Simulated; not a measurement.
# Simulated STM of Ir(110)-(2x1)-F, top site

What would an STM show on Ir(110)-(2x1)-F, top site at several biases?

Calculated with an electronic-structure code; plane-wave DFT, PBE-D3(BJ), built-in PAW, in the first sound run; inputs show where later runs differ.

Report form: the programs' logs are mostly left out.

## (1) Starting point

The cell holds 11 atoms: 10 Ir and 1 F. Its edges and angles: a = 3.840 Å, b = 5.431 Å, c = 24.450 Å, α = 90.0°, β = 90.0°, γ = 90.0°. Vacuum lies along c.

## (2) Relaxing the slab

The structure is relaxed first, because levels and dipoles at a surface follow the positions of the outer atoms.

The input, input.yaml:

```yaml
crystal:
  lattice:
    - [3.84, 0.0, 0.0]
    - [0.0, 5.4305800795, 0.0]
    - [0.0, 0.0, 24.4497918069]
  atoms:
    - { symbol: Ir, position: [0.0, 0.0, 0.347651222] }
    - { symbol: Ir, position: [0.0, 0.5, 0.347651222] }
    - { symbol: Ir, position: [0.5, 0.25, 0.4031790985] }
    - { symbol: Ir, position: [0.5, 0.75, 0.4031790985] }
    - { symbol: Ir, position: [0.0, 0.0, 0.458706975] }
    - { symbol: Ir, position: [0.0, 0.5, 0.458706975] }
    - { symbol: Ir, position: [0.5, 0.25, 0.5142348515] }
    - { symbol: Ir, position: [0.5, 0.75, 0.5142348515] }
    - { symbol: Ir, position: [0.0, 0.0, 0.569762728] }
    - { symbol: Ir, position: [0.0, 0.5, 0.569762728] }
    - { symbol: F, position: [0.0, 0.0, 0.652348778] }
kpoints:
  mp_grid: { grid: [7, 5, 1] }
hamiltonian:
  xc: pbe
  dispersion: d3bj
scf:
  occupations: { method: fermi_dirac, width: 0.1 }
  convergence: { dr2_threshold: 1.0e-08 }
efield:
  axis: 3
  dipole_correction: true
  ramp_position: 0.97
  ramp_width: 0.06
relax:
  f_tol: 0.015
  max_steps: 90
  constraints: [{ sites: [0, 1, 2, 3] }]
output:
  write_potential: true
  write_density: true
  volumetric_format: npy
```

On the command line:

```
dft run input.yaml --threads 4 --pin off --max-ram 6144MiB --backend cpu --events-out ev --progress --plain --runs-dir out
```

The job ended after 74 s (4 threads of Intel Xeon Platinum 8488C (Sapphire Rapids), shared host; peak memory 1.6 GiB).

This run has no spin polarisation although its electron count is odd.

The steps of the relaxation:

| step | energy less that of the first step (eV) | largest force component (eV/Å) |
| --- | --- | --- |
| 1 | 0.0000 | 1.9841 |
| 2 | -0.2462 | 1.5214 |
| 3 | -0.3322 | 0.3833 |
| 4 | -0.3364 | 0.2024 |
| 5 | -0.3399 | 0.0306 |
| 6 | -0.3400 | 0.0069 |

Forces are held to the 4 operations that the run works with; a distortion that breaks them can't arise in this run.

The atoms that moved most (Å):

| atom | dx | dy | dz | length |
| --- | --- | --- | --- | --- |
| F11 | 0.000 | 0.000 | -0.159 | 0.159 |
| Ir10 | 0.000 | 0.000 | -0.150 | 0.150 |
| Ir7 | 0.000 | -0.014 | 0.070 | 0.072 |
| Ir8 | 0.000 | 0.014 | 0.070 | 0.072 |
| Ir9 | 0.000 | 0.000 | -0.067 | 0.067 |
| Ir6 | 0.000 | 0.000 | -0.038 | 0.038 |
| Ir5 | 0.000 | 0.000 | -0.017 | 0.017 |

The relaxed structure:

```cif
data_structure
_symmetry_space_group_name_H-M 'P 1'
_symmetry_Int_Tables_number 1
_cell_length_a 3.8400
_cell_length_b 5.4306
_cell_length_c 24.4498
_cell_angle_alpha 90.000
_cell_angle_beta 90.000
_cell_angle_gamma 90.000
_cell_volume 509.86
loop_
_atom_site_label
_atom_site_type_symbol
_atom_site_fract_x
_atom_site_fract_y
_atom_site_fract_z
_atom_site_occupancy
Ir1 Ir 0.00000 0.00000 0.34765 1
Ir2 Ir 0.00000 0.50000 0.34765 1
Ir3 Ir 0.50000 0.25000 0.40318 1
Ir4 Ir 0.50000 0.75000 0.40318 1
Ir5 Ir 0.00000 0.00000 0.45802 1
Ir6 Ir 0.00000 0.50000 0.45717 1
Ir7 Ir 0.50000 0.24735 0.51711 1
Ir8 Ir 0.50000 0.75265 0.51711 1
Ir9 Ir 0.00000 0.00000 0.56702 1
Ir10 Ir 0.00000 0.50000 0.56363 1
F11 F 0.00000 0.00000 0.64586 1
```

This step gave:

```
energy at zero smearing        : -120158.7037 eV
work function, upper face      : 6.744 eV
work function, lower face      : 5.042 eV
dipole along the normal        : -0.1961 e·Å
step between the vacuum levels : 1.702 eV
```

The relaxation took 6 steps and lowered the energy by 0.34 eV; the largest force on the free atoms ends at 0.0069 eV/Å.

The work function of the upper face is 6.74 eV.

## (3) Band densities for the images

This step: plane-wave DFT, PBE-D3(BJ), built-in PAW; Tersoff-Hamann images.

In the Tersoff-Hamann model the current follows the density of the states between the Fermi level and the bias, at the tip's place. That density is a faint tail, so the mesh is dense, empty bands are added and converged tightly, and narrow windows give the spectrum.

The input, input.yaml:

```yaml
crystal:
  lattice:
    - [3.84, 0.0, 0.0]
    - [0.0, 5.4305800795, 0.0]
    - [0.0, 0.0, 24.4497918069]
  atoms:
    - { symbol: Ir, position: [0.0, 0.0, 0.347651222] }
    - { symbol: Ir, position: [0.0, 0.5, 0.347651222] }
    - { symbol: Ir, position: [0.5, 0.25, 0.4031790985] }
    - { symbol: Ir, position: [0.5, 0.75, 0.4031790985] }
    - { symbol: Ir, position: [0.0, 0.0, 0.4580226105] }
    - { symbol: Ir, position: [0.0, 0.5, 0.45717315] }
    - { symbol: Ir, position: [0.5, 0.2473520799, 0.5171069246] }
    - { symbol: Ir, position: [0.5, 0.7526479201, 0.5171069246] }
    - { symbol: Ir, position: [0.0, 0.0, 0.5670214] }
    - { symbol: Ir, position: [0.0, 0.5, 0.5636272156] }
    - { symbol: F, position: [0.0, 0.0, 0.6458608981] }
kpoints:
  mp_grid: { grid: [16, 12, 1] }
hamiltonian:
  xc: pbe
  dispersion: d3bj
scf:
  occupations: { method: fermi_dirac, width: 0.05 }
  convergence: { dr2_threshold: 1.0e-09 }
  n_extra_bands: 23
efield:
  axis: 3
  dipole_correction: true
  ramp_position: 0.97
  ramp_width: 0.06
output:
  band_densities:
    - { e_range: [-0.3, 0] }
    - { e_range: [-1.0, 0] }
    - { e_range: [-2.0, 0] }
    - { e_range: [0, 0.3] }
    - { e_range: [0, 1.0] }
    - { e_range: [0, 2.0] }
    - { e_range: [-2.0, -1.8] }
    - { e_range: [-1.8, -1.6] }
    - { e_range: [-1.6, -1.4] }
    - { e_range: [-1.4, -1.2] }
    - { e_range: [-1.2, -1.0] }
    - { e_range: [-1.0, -0.8] }
    - { e_range: [-0.8, -0.6] }
    - { e_range: [-0.6, -0.4] }
    - { e_range: [-0.4, -0.2] }
    - { e_range: [-0.2, 0.0] }
    - { e_range: [0.0, 0.2] }
    - { e_range: [0.2, 0.4] }
    - { e_range: [0.4, 0.6] }
    - { e_range: [0.6, 0.8] }
    - { e_range: [0.8, 1.0] }
    - { e_range: [1.0, 1.2] }
    - { e_range: [1.2, 1.4] }
    - { e_range: [1.4, 1.6] }
    - { e_range: [1.6, 1.8] }
    - { e_range: [1.8, 2.0] }
  band_residual_tolerance: 0.0001
  dos: { projected: true, e_range: [-5, 4] }
  write_potential: true
  write_density: true
  volumetric_format: npy
basis:
  ecutwfc: "600 eV"
```

Elapsed: 2.9 min, on 4 threads; peak memory 4.5 GiB.

Numbers from this step:

- energy at zero smearing: -120158.7287 eV
- work function, upper face: 6.742 eV
- work function, lower face: 5.057 eV
- dipole along the normal: -0.1942 e·Å
- decay constant at -0.3 V: 1.534 Å⁻¹
- decay constant at -1 V: 1.523 Å⁻¹
- decay constant at -2 V: 1.557 Å⁻¹
- decay constant at +0.3 V: 1.459 Å⁻¹
- decay constant at +1 V: 1.333 Å⁻¹
- decay constant at +2 V: 1.286 Å⁻¹
- step between the vacuum levels: 1.685 eV

Tip height over the top atom over a1 and a2. Constant current at the density 1.853e-06 e/Å^3, sample bias +1 V.

Ten even steps from '_' (2.86 Å) to '@' (3.08 Å):
```
@@@@@@%%**==::..__..::==**%%@@@@
@@@@@@%%**==::______::==**%%@@@@
@@@@%%##**==::______::==**##%%@@
@@@@%%##**==::______::==**##%%@@
@@@@%%##++--::______::--++##%%@@
@@%%%%##++--::______::--++##%%%%
@@%%%%##++==::......::==++##%%%%
@@@@%%##**==--::..::--==**##%%@@
@@@@%%##**++--::::::--++**##%%@@
@@@@%%##**++==------==++**##%%@@
@@@@@@%%##++==------==++##%%@@@@
@@@@@@%%##++==------==++##%%@@@@
@@@@@@%%**++==------==++**%%@@@@
@@@@%%##**++==--::--==++**##%%@@
@@@@%%##**==--::::::--==**##%%@@
@@%%%%##++==::......::==++##%%%%
@@%%%%##++==::..__..::==++##%%%%
@@%%%%##++--::______::--++##%%%%
@@@@%%##++==::______::==++##%%@@
@@@@%%##**==::______::==**##%%@@
@@@@@@##**==::______::==**##@@@@
@@@@@@%%**==::..__..::==**%%@@@@
@@@@@@%%**==::..__..::==**%%@@@@
```
Columns: a1 from 0 to 0.938; rows upwards: a2 from 0 to 0.978.

Tip height over the top atom over a1 and a2. Constant current at the density 6.132e-06 e/Å^3, sample bias +2 V.

Ten even steps from '_' (2.67 Å) to '@' (3.32 Å):
```
@@@@@@%%##**++==--==++**##%%@@@@
@@@@@@%%##**++==--==++**##%%@@@@
@@@@%%%%##++==------==++##%%%%@@
%%%%####**++==--::--==++**####%%
######**++==--::::::--==++**####
****++++==--::......::--==++++**
++++====--::....__....::--====++
====----::....______....::----==
----::::....__________....::::--
::::::::....__________....::::::
::::::....______________....::::
::::::....______________....::::
::::::....______________....::::
--::::::....__________....::::::
------::::..__________..::::----
======--::::..______..::::--====
++++++==--::::......::::--==++++
##****++==--::::..::::--==++****
%%####**++==--::::::--==++**####
%%%%%%##**++==------==++**##%%%%
@@@@%%%%##**++------++**##%%%%@@
@@@@@@%%##**++==--==++**##%%@@@@
@@@@@@%%##**++======++**##%%@@@@
```
Columns: a1 from 0 to 0.938; rows upwards: a2 from 0 to 0.978.

Tip height over the top atom over a1 and a2. Constant current at the density 2.112e-07 e/Å^3, sample bias -0.3 V.

Ten even steps from '_' (2.65 Å) to '@' (3.20 Å):
```
@@@@@@@@@@@@%%%%%%%%%%@@@@@@@@@@
@@@@@@@@@@%%%%%%##%%%%%%@@@@@@@@
@@@@@@@@%%%%##########%%%%@@@@@@
%%%%%%%%%%####******####%%%%%%%%
##########****++++++****########
**********++++======++++********
================--==============
--------------------------------
....::::::::::::::::::::::::::..
____......::::::::::::::......__
______......::::::::::......____
________....::::::::::....______
______......::::::::::......____
........::::::::::::::::::......
::::::::::--::::::::::--::::::::
==========--------------========
++++++++++++==========++++++++++
######******++++++++++******####
%%%%%%######**********######%%%%
%%%%%%%%%%%%##########%%%%%%%%%%
@@@@@@@@@@%%%%######%%%%@@@@@@@@
@@@@@@@@@@@@%%%%##%%%%@@@@@@@@@@
@@@@@@@@@@@@%%%%%%%%%%@@@@@@@@@@
```
Columns: a1 from 0 to 0.938; rows upwards: a2 from 0 to 0.978.

Tip height over the top atom over a1 and a2. Constant current at the density 3.378e-09 e/Å^3, sample bias -2 V.

Values in Å, 22 rows by 16 columns, each cell a mean:
```
5.16 5.15 5.14 5.13 5.11 5.09 5.08 5.06 5.06 5.06 5.08 5.09 5.11 5.13 5.14 5.15
5.15 5.14 5.13 5.12 5.10 5.08 5.07 5.06 5.05 5.06 5.07 5.08 5.10 5.12 5.13 5.14
5.13 5.13 5.12 5.10 5.09 5.07 5.05 5.04 5.04 5.04 5.05 5.07 5.09 5.10 5.12 5.13
5.10 5.10 5.09 5.08 5.06 5.04 5.03 5.02 5.01 5.02 5.03 5.04 5.06 5.08 5.09 5.10
5.07 5.07 5.06 5.05 5.03 5.01 5.00 4.99 4.98 4.99 5.00 5.01 5.03 5.05 5.06 5.07
5.03 5.03 5.02 5.01 4.99 4.98 4.96 4.95 4.95 4.95 4.96 4.98 4.99 5.01 5.02 5.03
4.98 4.98 4.97 4.96 4.95 4.93 4.92 4.91 4.91 4.91 4.92 4.93 4.95 4.96 4.97 4.98
4.94 4.94 4.93 4.92 4.90 4.89 4.88 4.87 4.87 4.87 4.88 4.89 4.90 4.92 4.93 4.94
4.89 4.89 4.89 4.88 4.86 4.85 4.84 4.83 4.83 4.83 4.84 4.85 4.86 4.88 4.89 4.89
4.86 4.86 4.85 4.84 4.83 4.82 4.81 4.81 4.80 4.81 4.81 4.82 4.83 4.84 4.85 4.86
4.85 4.84 4.84 4.83 4.82 4.81 4.80 4.79 4.79 4.79 4.80 4.81 4.82 4.83 4.84 4.84
4.85 4.85 4.84 4.83 4.82 4.81 4.80 4.80 4.80 4.80 4.80 4.81 4.82 4.83 4.84 4.85
4.88 4.87 4.87 4.86 4.85 4.83 4.83 4.82 4.82 4.82 4.83 4.83 4.85 4.86 4.87 4.87
4.91 4.91 4.91 4.90 4.88 4.87 4.86 4.85 4.85 4.85 4.86 4.87 4.88 4.90 4.91 4.91
4.96 4.96 4.95 4.94 4.93 4.91 4.90 4.89 4.89 4.89 4.90 4.91 4.93 4.94 4.95 4.96
5.01 5.00 5.00 4.98 4.97 4.95 4.94 4.93 4.93 4.93 4.94 4.95 4.97 4.98 5.00 5.00
5.05 5.05 5.04 5.03 5.01 4.99 4.98 4.97 4.97 4.97 4.98 4.99 5.01 5.03 5.04 5.05
5.09 5.08 5.07 5.06 5.05 5.03 5.01 5.00 5.00 5.00 5.01 5.03 5.05 5.06 5.07 5.08
5.12 5.11 5.10 5.09 5.07 5.06 5.04 5.03 5.03 5.03 5.04 5.06 5.07 5.09 5.10 5.11
5.14 5.14 5.13 5.11 5.09 5.08 5.06 5.05 5.04 5.05 5.06 5.08 5.09 5.11 5.13 5.14
5.15 5.15 5.14 5.13 5.11 5.09 5.07 5.06 5.06 5.06 5.07 5.09 5.11 5.13 5.14 5.15
5.16 5.15 5.14 5.13 5.11 5.09 5.08 5.07 5.06 5.07 5.08 5.09 5.11 5.13 5.14 5.15
```
Columns: a1 from 0 to 0.938; rows upwards: a2 from 0 to 0.978.

Density over a1 and a2. Constant height 5 Å over the top atom, sample bias +1 V.

Values in units of 1e-8 e/Å³, 22 rows by 16 columns, each cell a mean:
```
0.9 0.9 0.9 0.9 0.8 0.8 0.8 0.8 0.8 0.8 0.8 0.8 0.8 0.9 0.9 0.9
0.9 0.9 0.9 0.9 0.8 0.8 0.8 0.8 0.8 0.8 0.8 0.8 0.8 0.9 0.9 0.9
0.9 0.9 0.9 0.9 0.9 0.8 0.8 0.8 0.8 0.8 0.8 0.8 0.9 0.9 0.9 0.9
0.9 0.9 0.9 0.9 0.9 0.8 0.8 0.8 0.8 0.8 0.8 0.8 0.9 0.9 0.9 0.9
1.0 0.9 0.9 0.9 0.9 0.9 0.8 0.8 0.8 0.8 0.8 0.9 0.9 0.9 0.9 0.9
1.0 1.0 0.9 0.9 0.9 0.9 0.8 0.8 0.8 0.8 0.8 0.9 0.9 0.9 0.9 1.0
1.0 1.0 1.0 0.9 0.9 0.9 0.9 0.9 0.8 0.9 0.9 0.9 0.9 0.9 1.0 1.0
1.0 1.0 1.0 1.0 0.9 0.9 0.9 0.9 0.9 0.9 0.9 0.9 0.9 1.0 1.0 1.0
1.0 1.0 1.0 1.0 0.9 0.9 0.9 0.9 0.9 0.9 0.9 0.9 0.9 1.0 1.0 1.0
1.0 1.0 1.0 1.0 1.0 0.9 0.9 0.9 0.9 0.9 0.9 0.9 1.0 1.0 1.0 1.0
1.0 1.0 1.0 1.0 1.0 0.9 0.9 0.9 0.9 0.9 0.9 0.9 1.0 1.0 1.0 1.0
1.0 1.0 1.0 1.0 1.0 0.9 0.9 0.9 0.9 0.9 0.9 0.9 1.0 1.0 1.0 1.0
1.0 1.0 1.0 1.0 0.9 0.9 0.9 0.9 0.9 0.9 0.9 0.9 0.9 1.0 1.0 1.0
1.0 1.0 1.0 1.0 0.9 0.9 0.9 0.9 0.9 0.9 0.9 0.9 0.9 1.0 1.0 1.0
1.0 1.0 1.0 0.9 0.9 0.9 0.9 0.9 0.9 0.9 0.9 0.9 0.9 0.9 1.0 1.0
1.0 1.0 1.0 0.9 0.9 0.9 0.9 0.8 0.8 0.8 0.9 0.9 0.9 0.9 1.0 1.0
1.0 1.0 0.9 0.9 0.9 0.9 0.8 0.8 0.8 0.8 0.8 0.9 0.9 0.9 0.9 1.0
0.9 0.9 0.9 0.9 0.9 0.8 0.8 0.8 0.8 0.8 0.8 0.8 0.9 0.9 0.9 0.9
0.9 0.9 0.9 0.9 0.9 0.8 0.8 0.8 0.8 0.8 0.8 0.8 0.9 0.9 0.9 0.9
0.9 0.9 0.9 0.9 0.9 0.8 0.8 0.8 0.8 0.8 0.8 0.8 0.9 0.9 0.9 0.9
0.9 0.9 0.9 0.9 0.8 0.8 0.8 0.8 0.8 0.8 0.8 0.8 0.8 0.9 0.9 0.9
0.9 0.9 0.9 0.9 0.8 0.8 0.8 0.8 0.8 0.8 0.8 0.8 0.8 0.9 0.9 0.9
```
Columns: a1 from 0 to 0.938; rows upwards: a2 from 0 to 0.978.

The local density of states 4 A over the top atom by energy, zero at the Fermi level; values in e/(Å³ eV):

| energy (eV) | mean over the cell | over F (atom 11) | over Ir (atom 9) |
| --- | --- | --- | --- |
| -1.90 | 1.8e-8 | 4.0e-8 | 4.0e-8 |
| -1.70 | 2.7e-8 | 6.5e-8 | 6.5e-8 |
| -1.50 | 4.3e-8 | 1.0e-7 | 1.0e-7 |
| -1.30 | 3.5e-8 | 6.6e-8 | 6.6e-8 |
| -1.10 | 4.6e-8 | 7.5e-8 | 7.5e-8 |
| -0.90 | 2.2e-8 | 4.0e-8 | 4.0e-8 |
| -0.70 | 3.8e-8 | 6.6e-8 | 6.6e-8 |
| -0.50 | 6.8e-8 | 1.5e-7 | 1.5e-7 |
| -0.30 | 3.6e-8 | 6.1e-8 | 6.1e-8 |
| -0.10 | 3.4e-8 | 5.8e-8 | 5.8e-8 |
| 0.10 | 3.4e-8 | 5.3e-8 | 5.3e-8 |
| 0.30 | 4.5e-8 | 5.4e-8 | 5.4e-8 |
| 0.50 | 1.7e-7 | 1.6e-7 | 1.6e-7 |
| 0.70 | 1.1e-7 | 1.2e-7 | 1.2e-7 |
| 0.90 | 2.8e-7 | 3.1e-7 | 3.1e-7 |
| 1.10 | 1.5e-7 | 3.2e-7 | 3.2e-7 |
| 1.30 | 1.3e-7 | 4.1e-7 | 4.1e-7 |
| 1.50 | 3.3e-7 | 7.4e-7 | 7.4e-7 |
| 1.70 | 9.3e-7 | 1.9e-6 | 1.9e-6 |
| 1.90 | 1.0e-7 | 2.3e-7 | 2.3e-7 |

States from -2 to 0 eV. Planar mean of the window's density against height over the top atom:

| height over the top atom (Å) | planar mean of the window's density (e/Å³) |
| --- | --- |
| 1.50 | 2.4e-4 |
| 1.75 | 1.0e-4 |
| 2.00 | 4.4e-5 |
| 2.25 | 1.9e-5 |
| 2.50 | 8.5e-6 |
| 2.75 | 3.8e-6 |
| 3.00 | 1.7e-6 |
| 3.25 | 7.7e-7 |
| 3.50 | 3.5e-7 |
| 3.75 | 1.6e-7 |
| 4.00 | 7.3e-8 |
| 4.25 | 3.4e-8 |
| 4.50 | 1.6e-8 |
| 4.75 | 7.3e-9 |
| 5.00 | 3.4e-9 |
| 5.25 | 1.6e-9 |
| 5.50 | 7.4e-10 |
| 5.75 | 3.4e-10 |
| 6.00 | 1.6e-10 |
| 6.25 | 7.3e-11 |
| 6.50 | 3.2e-11 |
| 6.75 | 1.4e-11 |
| 7.00 | 6.2e-12 |

Projected DOS per atom over height of the atomic layer and energy from the Fermi level. Layers: Ir2 Ir2 Ir2 Ir2 Ir2 F from below.

Values in states/eV, 22 rows by 6 columns, each cell a mean:
```
0.18 0.20 0.21 0.21 0.19 0.02
0.20 0.23 0.22 0.22 0.27 0.05
0.23 0.27 0.22 0.22 0.28 0.05
0.26 0.27 0.22 0.22 0.22 0.03
0.30 0.30 0.25 0.25 0.26 0.06
0.37 0.38 0.40 0.35 0.50 0.17
0.46 0.62 0.69 0.71 0.66 0.13
1.36 1.40 1.51 1.31 1.17 0.09
1.50 1.16 1.17 1.24 1.49 0.14
1.86 1.47 0.83 1.39 1.69 0.34
1.76 1.08 0.74 1.03 1.31 0.25
1.58 0.93 0.95 0.94 1.02 0.23
1.96 1.25 1.31 1.09 1.59 0.52
1.59 0.79 1.05 0.75 1.43 0.38
1.88 0.71 0.95 0.75 1.00 0.18
1.28 0.86 0.78 0.89 1.00 0.33
1.81 1.45 1.33 1.43 1.36 0.55
1.72 1.52 1.53 1.43 1.26 0.82
1.37 1.19 1.37 1.37 1.11 0.91
1.17 1.31 1.18 1.26 1.08 2.63
1.04 1.40 0.88 1.27 1.23 1.65
1.08 1.47 1.04 1.13 1.49 1.37
```
Columns: height of the atomic layer (Å) from 8.5 to 15.8 (not evenly spaced); rows upwards: energy from the Fermi level (eV) from -4.97 to 3.92.

Band density in the cb plane at fractional x = 0.000, with atoms of Ir and F within 0.2 Å of it.

Ten steps, logarithmic in the rise over the least value, from '0' (0.00 Å⁻³) to '9' (0.21 Å⁻³), each cell a mean:
```
35798997336778754588873268510000000000000000
34677875225666532477764134310000000000000000
23444542113433211244442001000000000000000000
23333332112332110233332100000000000000000000
23456653124555311356643100000000000000000000
24578874225777522578764210000000000000000000
24578975225676522589865310000000000000000000
24578875225777622588864210000000000000000000
23467764125666521467764210000000000000000000
23344542112333211245432100000000000000000000
23333332112322110233332000000000000000000000
24566653124555421355553012100000000000000000
35788886336777643578774156410000000000000000
46899998426777754578873278510000000000000000
```
Columns run along c (16.0 Å, from fractional 0.28 to 0.93 of the cell), rows up along b (5.4 Å). Atoms in or near the plane, at fractional coordinates: Ir at (0.35, 0.00), Ir at (0.35, 0.50), Ir at (0.46, 0.00), Ir at (0.46, 0.50), Ir at (0.57, 0.00), Ir at (0.56, 0.50), F at (0.65, 0.00).

(Continued in part 2 of 2.)

[Logs are printed without paths, hosts, clocks, repeated set-up lines and the standing remarks that a program may print on its own settings, such as how far it seeks lower states.]

[Hosts, paths, dates, database ids (printed as entryN), source tags and the programs' standing remarks are cut or masked in the printed files.]
